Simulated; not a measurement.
**The Ti2C(OH)2 MXene monolayer under a gate**

How does the Ti2C(OH)2 MXene monolayer take up charge from its gate?

Method: plane-wave DFT, PBEsol-D3(BJ), built-in PAW, in the first sound run; inputs show where later runs differ.

## 1. The structure

The cell holds 7 atoms: 2 H, 2 O, 2 Ti and 1 C. Cell: a = 3.100 Å, b = 3.100 Å, c = 44.203 Å, α = 90.0°, β = 90.0°, γ = 120.0°. Vacuum lies along c.

## 2. Relaxation

The starting cell is a guess, so the in-plane lattice and the atoms are relaxed first, with the slab cut off from its images along the normal.

The input, input.yaml:

```yaml
crystal:
  lattice:
    - [3.10024, 0.0, 0.0]
    - [-1.55012, 2.6848865978, 0.0]
    - [0.0, 0.0, 44.2030602264]
  atoms:
    - { symbol: H, position: [0.3333333333, 0.6666666667, 0.4253099198] }
    - { symbol: O, position: [0.3333333333, 0.6666666667, 0.4474803306] }
    - { symbol: Ti, position: [0.6666666667, 0.3333333333, 0.4723260765], spin: 1.0 }
    - { symbol: C, position: [0.0, 0.0, 0.5] }
    - { symbol: Ti, position: [0.3333333333, 0.6666666667, 0.5276739235], spin: 1.0 }
    - { symbol: O, position: [0.6666666667, 0.3333333333, 0.5525196694] }
    - { symbol: H, position: [0.6666666667, 0.3333333333, 0.5746900802] }
  periodic: [true, true, false]
magnetization:
  spin_polarized: true
kpoints:
  mp_grid: { grid: [12, 12, 1] }
hamiltonian:
  xc: pbesol
  dispersion: d3bj
scf:
  occupations: { method: fermi_dirac, width: 0.05 }
  convergence: { dr2_threshold: 1.0e-09 }
relax:
  f_tol: 0.004
  max_steps: 90
  cell: {}
output:
  write_potential: true
  write_density: true
  volumetric_format: npy
```

Run with:

```bash
dft run input.yaml --threads 4 --pin off --max-ram 12288MiB --backend cpu --events-out ev --progress --plain --runs-dir out
```

Numbers of over 12 decimals in the logs are rounded to 6 here.

Output:

```text
Warning: relax.cell: scf.convergence.dr2_threshold = 1e-9 eV is looser than the 2.53934526032e-10 eV advised for a relaxation that steers and ends on the stress (1e-10 eV for each atom of the cell: 7, times the square of relax.cell.stress_2d_tol = 0.05 N/m over 16.6 Å (the atoms' height at the walk's start and 5 Å past either face), 3.011e-2 GPa, over a crystal's default 0.05). What an SCF threshold leaves in a stress goes as its square root, and in the free energy as the threshold itself, and one threshold admits the most on a small cell: [figures from the program's tests cut] Set scf.convergence.dr2_threshold to 2.53934526032e-10 eV or tighter. [rest of the remark cut]
Engine: dft, aarch64-unknown-linux-gnu
Pseudopotentials: kind: paw
Pseudopotential: H, paw, valence charge 1, recommended cutoff 420 eV (normal), H.paw
Pseudopotential: O, paw, valence charge 6, recommended cutoff 420 eV (normal), O.paw
Pseudopotential: Ti, paw, valence charge 12, recommended cutoff 420 eV (normal), Ti.paw
Pseudopotential: C, paw, valence charge 4, recommended cutoff 420 eV (normal), C.paw
Functional definition: PBEsol
  exchange = pbesol_x
  correlation = pbesol_c
Crystal: 7 atoms, lattice volume = 367.937 Å³
Basis set: ecut = 420 eV, 7143 PW (Γ), exchange–correlation on 48×48×600 points (8 copies of the dense FFT grid, shifted against one another)
Bands: 29, of which v1, the nominal top of the filled ones, is band 21 counted from 1 (20 counted from 0)
Symmetry: 12 space group operations
Space group: P-3m1 (ITA 164), of the structure as read, at distance tolerance 7.2e-5 Å
Magnetic group: BNS 164.85 (UNI 1315), of the structure as read, at distance tolerance 7.2e-5 Å
k-points: 19 of 144
Non-local potential: H, projectors of the file, l = 0: 2, l = 1: 1
Non-local potential: O, projectors of the file, l = 0: 2, l = 1: 2, l = 2: 1
Non-local potential: Ti, projectors of the file, l = 0: 3, l = 1: 2, l = 2: 3, l = 3: 1
Non-local potential: C, projectors of the file, l = 0: 2, l = 1: 2, l = 2: 1
PAW form: soft (Blöchl's): semilocal exchange-correlation on the pseudo side does not see the compensation charge
PAW frozen core: O, regenerated for the run's functional, and the local potential with it (the file was generated under x = pbe(κ = 0.804, μ = 0.219515), c = pbe(β = 0.066725))
PAW frozen core: Ti, regenerated for the run's functional, and the local potential with it (the file was generated under x = pbe(κ = 0.804, μ = 0.219515), c = pbe(β = 0.066725))
PAW frozen core: C, regenerated for the run's functional, and the local potential with it (the file was generated under x = pbe(κ = 0.804, μ = 0.219515), c = pbe(β = 0.066725))
PAW one-centre angular grid: H, 110 points (default); XC on 64 Gauss nodes
PAW one-centre angular grid: O, 110 points (default); XC on 64 Gauss nodes
PAW one-centre angular grid: Ti, 590 points (default); XC on 64 Gauss nodes
PAW one-centre angular grid: C, 110 points (default); XC on 64 Gauss nodes
Initial density: superposition of atomic densities (neutral atoms: chi_scale 0, normalization atom)
Starting moments: Σ|m| = 2 μB on 2 of 7 sites
Initial wavefunctions: pseudopotential atomic-orbital guess
Functional: x = pbesol(κ = 0.804, μ = 0.123457), c = pbesol(β = 0.046)
SCF iter   1: F=—  HF=-6361.609709 eV  |F-HF|=—  |Δ(HF+E_count)|=         —  Δρ=3.91e-2 (↑3.91e-2 ↓3.25e-2)  dr2=3.12e1  dr2_m=3.93e-1  M=0.764 μB ∫|m|=0.912 μB  β_m=0.30  ethr=3.10e-3  ⟨swp⟩=15.9  Hψ=7874  notcnv=0
Mixer restart at iter 1: flushing history
preconditioner: auto → LDOS  [metal: Δε(μ)=0.040 eV  Ē_g=9.907 eV  σ=0.050 eV  W_gap=0.20  n_scr=26 (ndim 8)  ℏωp=9.1 eV  f_vac=0.789  D(μ)=1.40/eV (n_scr^D=10)]
spin=Collinear: LDOS preconditioning applied to the charge; magnetization (m = ρ↑ − ρ↓) channel mixes plain (no charge-response kernel on spin).
SCF iter   2: F=—  HF=-6353.956616 eV  |F-HF|=—  |Δ(HF+E_count)|=    7.65e0  Δρ=1.90e-2 (↑1.90e-2 ↓1.35e-2)  dr2=5.22e0  dr2_m=2.11e-1  M=0.689 μB ∫|m|=0.828 μB  β_m=0.39  ethr=3.10e-3  ⟨swp⟩=5.3  Hψ=3513  notcnv=0  defer=65
SCF iter   3: F=—  HF=-6353.522369 eV  |F-HF|=—  |Δ(HF+E_count)|=   4.34e-1  Δρ=1.14e-2 (↑1.14e-2 ↓6.35e-3)  dr2=5.09e0  dr2_m=8.55e-2  M=0.503 μB ∫|m|=0.643 μB  β_m=0.45  ethr=3.10e-3  ⟨swp⟩=6.9  Hψ=3032  notcnv=0  defer=70
SCF iter   4: F=—  HF=-6353.280564 eV  |F-HF|=—  |Δ(HF+E_count)|=   2.42e-1  Δρ=7.59e-3 (↑7.59e-3 ↓4.49e-3)  dr2=2.54e0  dr2_m=5.26e-2  M=0.448 μB ∫|m|=0.581 μB  β_m=0.60  ethr=3.10e-3  ⟨swp⟩=3.9  Hψ=1889  notcnv=0  defer=43
SCF iter   5: F=—  HF=-6353.175381 eV  |F-HF|=—  |Δ(HF+E_count)|=   1.05e-1  Δρ=4.00e-3 (↑4.00e-3 ↓1.53e-3)  dr2=1.69e-1  dr2_m=2.07e-2  M=0.253 μB ∫|m|=0.383 μB  β_m=0.55  ethr=3.10e-3  ⟨swp⟩=4.5  Hψ=2183  notcnv=0  defer=42
SCF iter   6: F=—  HF=-6353.211469 eV  |F-HF|=—  |Δ(HF+E_count)|=         —  Δρ=2.27e-3 (↑2.27e-3 ↓2.27e-3)  dr2=3.34e-2  dr2_m=1.67e-2  M=0.037 μB ∫|m|=0.134 μB  β_m=0.55  ethr=4.03e-4  ⟨swp⟩=4.9  Hψ=2594  notcnv=0  defer=40
SCF iter   7: F=—  HF=-6353.208453 eV  |F-HF|=—  |Δ(HF+E_count)|=   3.02e-3  Δρ=1.20e-3 (↑6.27e-4 ↓1.20e-3)  dr2=8.57e-3  dr2_m=2.00e-3  M=0.004 μB ∫|m|=0.077 μB  β_m=0.67  ethr=7.96e-5  ⟨swp⟩=3.2  Hψ=1946  notcnv=0  defer=37
SCF iter   8: F=—  HF=-6353.207082 eV  |F-HF|=—  |Δ(HF+E_count)|=   1.37e-3  Δρ=2.60e-4 (↑2.22e-4 ↓2.60e-4)  dr2=8.67e-4  dr2_m=1.24e-4  M=-0.011 μB ∫|m|=0.037 μB  β_m=0.77  ethr=2.04e-5  ⟨swp⟩=3.1  Hψ=2012  notcnv=0  defer=35
SCF iter   9: F=—  HF=-6353.207542 eV  |F-HF|=—  |Δ(HF+E_count)|=   4.60e-4  Δρ=1.06e-4 (↑1.06e-4 ↓8.00e-5)  dr2=2.82e-4  dr2_m=5.90e-6  M=-0.015 μB ∫|m|=0.022 μB  β_m=0.77  ethr=2.06e-6  ⟨swp⟩=3.3  Hψ=2271  notcnv=0  defer=35
SCF iter  10: F=—  HF=-6353.207667 eV  |F-HF|=—  |Δ(HF+E_count)|=   1.25e-4  Δρ=6.07e-5 (↑6.07e-5 ↓4.02e-5)  dr2=6.34e-5  dr2_m=4.63e-6  M=-0.014 μB ∫|m|=0.017 μB  β_m=0.82  ethr=6.71e-7  ⟨swp⟩=2.7  Hψ=1760  notcnv=0  defer=35
SCF iter  11: F=—  HF=-6353.207700 eV  |F-HF|=—  |Δ(HF+E_count)|=   3.31e-5  Δρ=2.88e-5 (↑2.88e-5 ↓1.54e-5)  dr2=1.28e-5  dr2_m=1.14e-6  M=-0.012 μB ∫|m|=0.015 μB  β_m=0.91  ethr=1.51e-7  ⟨swp⟩=3.3  Hψ=1857  notcnv=0  defer=35
SCF iter  12: F=—  HF=-6353.207717 eV  |F-HF|=—  |Δ(HF+E_count)|=   1.69e-5  Δρ=1.51e-5 (↑1.38e-5 ↓1.51e-5)  dr2=2.42e-6  dr2_m=3.91e-7  M=-0.010 μB ∫|m|=0.013 μB  β_m=0.88  ethr=3.05e-8  ⟨swp⟩=3.3  Hψ=1827  notcnv=0  defer=35
SCF iter  13: F=—  HF=-6353.207722 eV  |F-HF|=—  |Δ(HF+E_count)|=   4.85e-6  Δρ=6.18e-6 (↑6.18e-6 ↓5.42e-6)  dr2=2.44e-7  dr2_m=8.81e-8  M=-0.008 μB ∫|m|=0.011 μB  β_m=0.94  ethr=5.76e-9  ⟨swp⟩=3.5  Hψ=2046  notcnv=0  defer=35
[...]
relax step   6: F+E_penalty+E_count = -6353.70285198 eV  Δ(F+E_penalty+E_count) = +1.097e-2 eV  max|allowed force component| = 3.336e-3 eV/Å  Δτ_max = 0.0000 Å  P = -0.263 N/m  Ω = 346.239 Å³  fix = [c, alpha, beta]  reactions: c -0.000 N/m  stress off target by 2.63e-1 N/m on what of the cell is left free  SCF on the basis re-selected at this cell (its energy is not comparable with the rows above)  (7 SCF iters)
[...]
relax step   7: F+E_penalty+E_count = -6353.70347707 eV  Δ(F+E_penalty+E_count) = -6.251e-4 eV  max|allowed force component| = 6.038e-3 eV/Å  Δτ_max = 0.0014 Å  P = +0.014 N/m  Ω = 345.546 Å³  energy of the carried Pulay correction = +5.024e-4 eV  fix = [c, alpha, beta]  reactions: c +0.000 N/m  (9 SCF iters, accepted)
[...]
relax step   8: F+E_penalty+E_count = -6353.70346254 eV  Δ(F+E_penalty+E_count) = +1.452e-5 eV  max|allowed force component| = 1.251e-4 eV/Å  Δτ_max = 0.0002 Å  P = +0.000 N/m  Ω = 345.568 Å³  energy of the carried Pulay correction = +4.869e-4 eV  fix = [c, alpha, beta]  reactions: c +0.000 N/m  (6 SCF iters, accepted)
iter 1 solved again at ethr=2.59e-7 eV; its pass at ethr=3.10e-3 eV (dr2=1.09e-4 eV) is discarded
SCF iter   1: F=—  HF=-6353.702925 eV  |F-HF|=—  |Δ(HF+E_count)|=         —  Δρ=4.08e-6 (↑4.07e-6 ↓4.08e-6)  dr2=3.34e-8  dr2_m=2.04e-12  M=-0.000 μB ∫|m|=0.000 μB  β_m=0.65  ethr=2.59e-7  ⟨swp⟩=6.1  Hψ=11228  notcnv=0
eigensolver tolerance schedule: the retry pair's looser diagonalisation over-reported the residual by 3248.22 of it (diagonalisation noise at 0.37 of the residual, at the tolerance the schedule requests for it); recorded, not acted on — ethr = c·dr2/N_el stays at c = 1.0e-1
spin=Collinear: LDOS preconditioning applied to the charge; magnetization (m = ρ↑ − ρ↓) channel mixes plain (no charge-response kernel on spin).
SCF iter   2: F=—  HF=-6353.702902 eV  |F-HF|=—  |Δ(HF+E_count)|=   2.37e-5  Δρ=1.57e-6 (↑1.57e-6 ↓1.57e-6)  dr2=1.29e-8  dr2_m=4.76e-13  M=-0.000 μB ∫|m|=0.000 μB  β_m=0.52  ethr=7.96e-11  ⟨swp⟩=5.4  Hψ=3500  notcnv=0
SCF iter   3: F=—  HF=-6353.702902 eV  |F-HF|=—  |Δ(HF+E_count)|=   7.12e-9  Δρ=6.80e-7 (↑6.79e-7 ↓6.80e-7)  dr2=1.40e-9  dr2_m=2.89e-13  M=-0.000 μB ∫|m|=0.000 μB  β_m=0.59  ethr=3.07e-11  ⟨swp⟩=2.7  Hψ=1736  notcnv=0
SCF iter   4: F=-6353.702902 eV  HF=-6353.702902 eV  |F-HF|=4.96e-10  |Δ(HF+E_count)|=   2.13e-9  Δρ=9.00e-8 (↑9.00e-8 ↓8.76e-8)  dr2=1.55e-10  dr2_m=5.55e-14  M=-0.000 μB ∫|m|=0.000 μB  ethr=2.38e-12  ⟨swp⟩=12.8  Hψ=8418  notcnv=0
the starting moments were not kept: the SCF closed with an absolute magnetisation of 5.8e-6 μB, where they sum to 2 μB in size (2 sites). That is at most 0.1 of that sum. Measured as dr2_m measures the in/out step, that magnetisation stands 1.3e-12 eV from none, at or under the dr2_threshold of 1.0e-9 eV: it is no larger than a step whose dr2_m would equal this threshold.
SCF 9 converged in 4 iterations: F = -6353.702902 eV  dr2 = 1.55e-10
relax step   9: F+E_penalty+E_count = -6353.70290168 eV  Δ(F+E_penalty+E_count) = +5.609e-4 eV  max|allowed force component| = 2.962e-5 eV/Å  Δτ_max = 0.0000 Å  P = -0.008 N/m  Ω = 345.568 Å³  fix = [c, alpha, beta]  reactions: c -0.000 N/m  stress off target by 7.73e-3 N/m on what of the cell is left free  SCF on the basis re-selected at this cell (its energy is not comparable with the rows above)  (4 SCF iters)
basis re-selected at this cell: Δ(F+E_penalty+E_count) = +5.609e-4 eV, ΔP = -0.008 N/m vs the last step (what re-selecting the basis moved, of the pressure what is left beyond the Pulay correction that the steps carried, after the strain that the cell walked since its last selection, with what the two solves' SCF thresholds leave and, on support functions, any second-order correction that the steps lacked; it is no m [...]
WARN: The output density's exchange-correlation potential varies sharply where the density is thin. Do not read a vacuum level from v_tot or v_xc, or from such a field of the output density. On a cell that repeats whose density bears no net charge and no dipole along the vacuum's axis use v_es (v_loc + v_h of the components); under efield.dipole_correction with no amplitude use v_es + v_field, which holds any externa [...]
SCF converged after 4 iterations
Magnetization: -0.0000 μB (21.0000 up, 21.0000 down)
Absolute magnetization: 0.0000 μB (∫|ρ↑−ρ↓|, with the PAW one-centre terms)
Spin contamination: 0.0000 ħ² per cell (⟨S²⟩ above its minimum at these occupations)
Per-site moments (μB) at R_I (Å): [(-2.1022834506497998e-8, 0.402375), (-6.681219119386977e-8, 0.402375), (3.8134019535689804e-7, 0.858556), (-9.32332412311983e-8, 0.858556), (3.813401953326462e-7, 0.858556), (-6.681219120286322e-8, 0.402375), (-2.1022834496140608e-8, 0.402375)]
Free energy (F): -6353.702902 eV
Harris-Foulkes:  -6353.702902 eV  (|F-HF|=4.96e-10)
Internal energy: -6353.686941 eV  (E = F + TS)
E sigma→0 (E₀):  -6353.694921 eV
Entropy (-TS):   -0.015961 eV (-2.280 meV/atom)
Fermi energy:    -2.137536 eV
--- Per-component energies (eV) ---
  E_band       = -940.391830
  E_kinetic    = 1018.683406
  E_local      = -186538.619220  (includes V_loc(G=0)·N_el)
  E_nonlocal   = 142.472064
  E_hartree    = 92686.471662
  E_xc         = -407.556605
  E_vxc        = -516.439923  (∫ρ·V_xc dr)
  E_paw        = -2445.670528  (= ΣΔE_a)
  E_vpaw       = -419.436941  (= ΣTr[D̂ρ^β])
  E_aug_tail   = 0.002705  (compensation charges beyond the density's cutoff)
  E_ewald      = 89191.223929
  E_disp       = -1.064800  (pairwise vdW)
  E_core_change = 0.370445  (= ΣΔE_core)
  E_smearing   = -0.015961  (= −TS)
  E_closure    = -0.000000  (closes the sum)
  Σ components = -6353.702902   (vs F -6353.702902, Δ=0.00e0)
--- Forces (eV/Å), atoms counted from 1 ---
  atom   1  H      0.00000000     0.00000000    -0.00002962
  atom   2  O      0.00000000     0.00000000     0.00002951
  atom   3  Ti    -0.00000000    -0.00000000     0.00001832
  atom   4  C      0.00000000    -0.00000000     0.00000000
  atom   5  Ti    -0.00000000     0.00000000    -0.00001832
  atom   6  O      0.00000000    -0.00000000    -0.00002951
  atom   7  H      0.00000000    -0.00000000     0.00002962
  max |Σ_I F_I| component: 3.70e-17 eV/Å
--- 2D stress c σ (N/m, compression-positive) ---
       -0.007731      -0.000000      -0.000000
        0.000000      -0.007731      -0.000000
       -0.000000      -0.000000      -0.000000
  P = ½ c Tr σ = -0.0077 N/m
--- Band table (eV; the first three rows and the last of 38) ---
  k-point 0 ↑: bands = [... 17 lower, -6.4905, -4.3522, -4.3522, -2.5084, -2.1755, -2.0833, -2.0833, -1.9747, ... 4 higher]
  k-point 1 ↑: bands = [... 17 lower, -6.3061, -4.7357, -4.4667, -2.4304, -2.2275, -2.0793, -1.9305, -1.7565, ... 4 higher]
  k-point 2 ↑: bands = [... 17 lower, -6.0743, -5.5044, -4.6879, -2.7335, -2.0280, -1.8176, -1.5610, -1.2777, ... 4 higher]
  k-point 18 ↓: bands = [... 17 lower, -6.5758, -6.5758, -5.6320, -1.4056, -1.0152, -1.0152, -0.1003, -0.1003, ... 4 higher]
  the weakly bound empty levels are not read free of the cell's end (no_gap_told)
--- Relaxed structure (7 steps of the walk, 7 accepted, 2 SCFs on fresh bases) ---
  F+E_penalty+E_count = -6353.70290168 eV   max|allowed force component| = 2.962e-5 eV/Å   (the final SCF, on the basis selected at the relaxed cell)
  cell:  # Å, volume = 345.5678 Å³
    - [3.004520, 0.0, 0]
    - [-1.502260, 2.601991, 0]
    - [0, 0, 44.2030602264]
  atoms:
    - { symbol: H, position: [0.333333, 0.666667, 0.423613] }
    - { symbol: O, position: [0.333333, 0.666667, 0.445680] }
    - { symbol: Ti, position: [0.666667, 0.333333, 0.473979] }
    - { symbol: C, position: [0, 0, 0.5] }
    - { symbol: Ti, position: [0.333333, 0.666667, 0.526021] }
    - { symbol: O, position: [0.666667, 0.333333, 0.554320] }
    - { symbol: H, position: [0.666667, 0.333333, 0.576387] }
```

Run time: 75 s. Hardware: 4 threads of Arm Neoverse V1, shared host; peak memory 0.97 GiB; 4.8 min of CPU time.

Relaxation path:

```tsv
step	energy less that of the first step (eV)	largest force component (eV/Å)	volume (Å³)
1	0.0000	3.2020	367.94
2	-0.4897	0.4313	350.54
3	-0.5041	0.0914	344.72
4	-0.5060	0.0255	346.31
5	-0.5061	0.0020	346.24
6*	-0.4951	0.0033	346.24
7	-0.4957	0.0060	345.55
8	-0.4957	0.0001	345.57
9*	-0.4952	0.0000	345.57
```

Relaxation steps marked * repeat the geometry before them on a plane-wave basis chosen anew for their cell, so energy and pressure can jump there.

The run keeps the 12 symmetry operations that it works with, so distortions that break them were not tested.

```tsv
cell as run	before	after	change
a (Å)	3.100	3.005	-3.1 %
b (Å)	3.100	3.005	-3.1 %
```

The atoms that moved most (Å, along periodic axes as changes of fractional coordinates times the final cell, across vacuum about the mean position):

```tsv
atom	dx	dy	dz	length
O2	0.000	0.000	-0.080	0.080
O6	0.000	0.000	0.080	0.080
H7	0.000	0.000	0.075	0.075
H1	0.000	0.000	-0.075	0.075
Ti3	0.000	0.000	0.073	0.073
Ti5	0.000	0.000	-0.073	0.073
```

Numbers from this step:

```yaml
energy_at_zero_smearing: -6353.6949 eV
```

The lattice constant a goes from 3.100 to 3.005 Å.

(Part 1 of 4 ends here.)

[Logs are printed without paths, hosts, clocks, repeated set-up lines and the standing remarks that a program may print on its own settings, such as how far it seeks lower states.]

[Hosts, paths, dates, database ids (printed as entryN), source tags and the programs' standing remarks are cut or masked in the printed files.]

[Maps of the electrostatic potential energy from the program leave out the sawtooth potential of an applied field or a dipole correction, so their vacuum need not be flat; planar profiles and work functions include it.]
